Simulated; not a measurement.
**SrCl2 (fluorite (111) film, 2 layers): a many-body input that goes wrong, and its mend**

Aim: the G0W0 gap of SrCl2 (fluorite (111) film, 2 layers). The first input has a fault.

Program: an electronic-structure code. Level of theory: G0W0 on LDA, plane waves, PAW. Results are calculated unless marked as measured.

## (1) Set-up

The cell holds 6 atoms: 4 Cl and 2 Sr. Cell: a = 4.933 Å, b = 4.933 Å, c = 34.600 Å, α = 90.0°, β = 90.0°, γ = 120.0°. It derives from SrCl2. Vacuum lies along c.

The structure was relaxed with LDA (ions only). The runs that relaxed it are not among those shown. The default PAW set here is soft_2. Its files were made with PBE. The Coulomb interaction is cut off across the vacuum.

## (2) First try

input.yaml

```yaml
crystal:
  lattice:
    - [4.9332718803, 0.0, 0.0]
    - [-2.4666359402, 4.2723387721, 0.0]
    - [0.0, 0.0, 34.6]
  atoms:
    - { symbol: Cl, position: [0.6666666667, 0.3333333333, 0.5283983779] }
    - { symbol: Sr, position: [0.0, 0.0, 0.5542290887] }
    - { symbol: Cl, position: [0.3333333333, 0.6666666667, 0.5823571795] }
    - { symbol: Cl, position: [0.3333333333, 0.6666666667, 0.4176428205] }
    - { symbol: Sr, position: [0.6666666667, 0.3333333333, 0.4457709113] }
    - { symbol: Cl, position: [0.0, 0.0, 0.4716016221] }
  periodic: [true, true, false]
kpoints:
  mp_grid: { grid: [3, 3, 1] }
hamiltonian:
  xc: lda
scf:
  occupations: { method: fixed }
gw:
  n_empty_bands: 769
  ecut_chi: 3000
  qp_bands: [v2, c2]
  qp_kpoints: band_edges
  screening: { model: contour_deformation }
  ecutfock_ratio: 1
```

Command:

```
$ dft run input.yaml --threads 4 --pin off --max-ram 17510MiB --backend cpu --events-out ev --progress --plain --runs-dir out
```

Numbers of over 12 decimals in the logs are rounded to 6 here.

The program printed:

```text
Error: inconsistent input (gw.ecut_chi, gw.ecutfock_ratio, basis.ecutwfc): ecut_chi = 3000.000 eV exceeds the pair-density box cutoff, ecutfock_ratio times the 420.000 eV up to which the run holds plane waves, 420.000 eV; raise gw.ecutfock_ratio or lower gw.ecut_chi
```

It took 0.1 s on 4 threads of Arm Neoverse V1, shared host; peak memory 0.081 GiB.

Q: What is the fault?

The input was rejected at the start.

The program's message: “Error: inconsistent input (gw.ecut_chi, gw.ecutfock_ratio, basis.ecutwfc): ecut_chi = 3000.000 eV exceeds the pair-density box cutoff, ecutfock_ratio times the 420.000 eV up to which the run holds pla …”

The fault: screening cutoff above the basis. The screening basis can't pass the cutoff that the input grants to pair densities.

## (3) A better input

Now the one-shot GW correction: screening in the RPA, then the self-energy of the levels asked for.

Changes to input.yaml since step 2:

```diff
@@ -19,5 +19,6 @@
   occupations: { method: fixed }
+  convergence: { dr2_threshold: 1.0e-10 }
 gw:
-  n_empty_bands: 769
-  ecut_chi: 3000
+  n_empty_bands: 867
+  ecut_chi: 65.0
   qp_bands: [v2, c2]
@@ -25,2 +26 @@
   screening: { model: contour_deformation }
-  ecutfock_ratio: 1
```

The program printed:

```text
[...]
Crystal: 6 atoms, lattice volume = 729.251 Å³
Basis set: ecut = 420 eV, 14269 PW (Γ)
Bands: 30, of which v1, the nominal top of the filled ones, is band 24 counted from 1 (23 counted from 0)
Symmetry: 12 space group operations
[...]
k-points: 3 of 9
[...]
SCF iter   1: F=—  HF=-11079.319544 eV  |F-HF|=—  |Δ(HF+E_count)|=         —  Δρ=2.96e-3  dr2=6.82e-2  ethr=1.77e-3  ⟨swp⟩=8.3  Hψ=545  notcnv=0  defer=14
[...]
SCF iter  10: F=-11079.299033 eV  HF=-11079.299033 eV  |F-HF|=6.18e-11  |Δ(HF+E_count)|=  1.09e-10  Δρ=3.02e-8  dr2=8.22e-12  ethr=1.00e-12  ⟨swp⟩=30.7  Hψ=864  notcnv=0
SCF 1 converged in 10 iterations: F = -11079.299033 eV  dr2 = 8.22e-12
[...]
NSCF: frozen V_eff on 3 k-points
G₀W₀ screening: q 1/3
[... further progress lines ...]
[...]
SCF converged after 10 iterations
Free energy (F): -11079.299033 eV
[...]
ik  band        ε_KS         Σx   Σc(E_QP)       V_xc       Z   E_QP_lin       E_QP  E_QP is
     0    23     -7.4436   -20.8647     2.5138   -16.7599  0.8033    -9.0661    -9.0346  root
     0    24     -7.4436   -20.8647     2.5138   -16.7599  0.8033    -9.0661    -9.0346  root
     0    25     -2.1760    -3.8610    -2.6344    -7.7634  0.8756    -0.8947    -0.9081  root
     0    26     -1.4726    -3.2935    -2.1462    -6.6001  0.8843    -0.3007    -0.3122  root
     1    23     -7.4542   -20.5520     2.5361   -16.3878  0.8014    -9.1174    -9.0823  root
     1    24     -7.2388   -20.6700     2.5283   -16.5289  0.8020    -8.8851    -8.8515  root
     1    25     -1.4420    -5.1886    -3.2233   -10.1400  0.8537     0.3160     0.2860  root
     1    26     -1.0483    -4.1372    -2.7165    -8.3606  0.8678     0.4810     0.4585  root
     2    23     -7.4613   -20.6235     2.4767   -16.5746  0.8039    -9.0638    -9.0334  root
     2    24     -7.2289   -20.7042     2.5187   -16.5910  0.8017    -8.8561    -8.8234  root
     2    25     -1.2465    -5.6385    -3.3058   -10.6768  0.8483     0.5167     0.4860  root
     2    26     -0.8567    -5.0678    -3.2302   -10.0774  0.8536     0.9575     0.9227  root
[key lines of the parts left out:]
Fermi energy:    -7.228875 eV
```

The job ended after 4 min (4 threads; peak memory 6.6 GiB).

Numbers from this step:

```yaml
bands_summed: 891
plane_waves_in_the_screening_matrix: 879
q_points_in_the_mesh: 9
g0w0_gap_on_the_mesh: 7.915 eV
k_of_the_valence_top: 0.3333, 0.3333, 0
k_of_the_conduction_bottom: 0, 0, 0
starting_gap_on_the_mesh: 5.053 eV
z_at_the_valence_top: 0.8017
z_at_the_conduction_bottom: 0.8756
least_direct_g0w0_gap_on_the_computed_points: 8.127 eV
```

The gap on the mesh goes from 5.05 eV to 7.92 eV, a correction of +2.86 eV. Between the two edge states, bare exchange in place of the xc potential would open the gap by 8.02 eV, and correlation takes back 5.15 eV.

## (4) What came out

```json
{"first try": "refused after 0.1 s", "better run": "G0W0 gap on the mesh 7.92 eV (3×3×1 mesh, 867 empty bands, screening to 65 eV)"}
```

What this shows: The second run differs in: empty bands, screening cutoff (eV) and ecutfock ratio. Bands and cutoff are finite, so the gap is not at the basis limit. The miss can reach some tenths of an eV and take either sign; the mesh is an error of its own. In a film the band edges may be surface states, so its gap need not approach the bulk's. At these cutoffs the gaps of films stand short of the band limit, often by tenths of an eV, while the trend with thickness is less touched. The mesh in the plane is coarse for a sheet; gap and any exciton binding can still move on denser ones. The many-body steps are scalar-relativistic: spin-orbit coupling is not in them.

[Paths, hosts, dates, memory and timing lines, banners, echoed tables and standing remarks are left out of the program output.]

[Logs are printed without paths, hosts, clocks, repeated set-up lines and the standing remarks that a program may print on its own settings, such as how far it seeks lower states.]

[Runs of the session that timed out or met a known fault of the program may be left out.]

[Cells called generated may have been cut or substituted from an entry of the Crystallography Open Database or the Materials Project.]

[Hosts, paths, dates, database ids (printed as entryN), source tags and the programs' standing remarks are cut or masked in the printed files.]
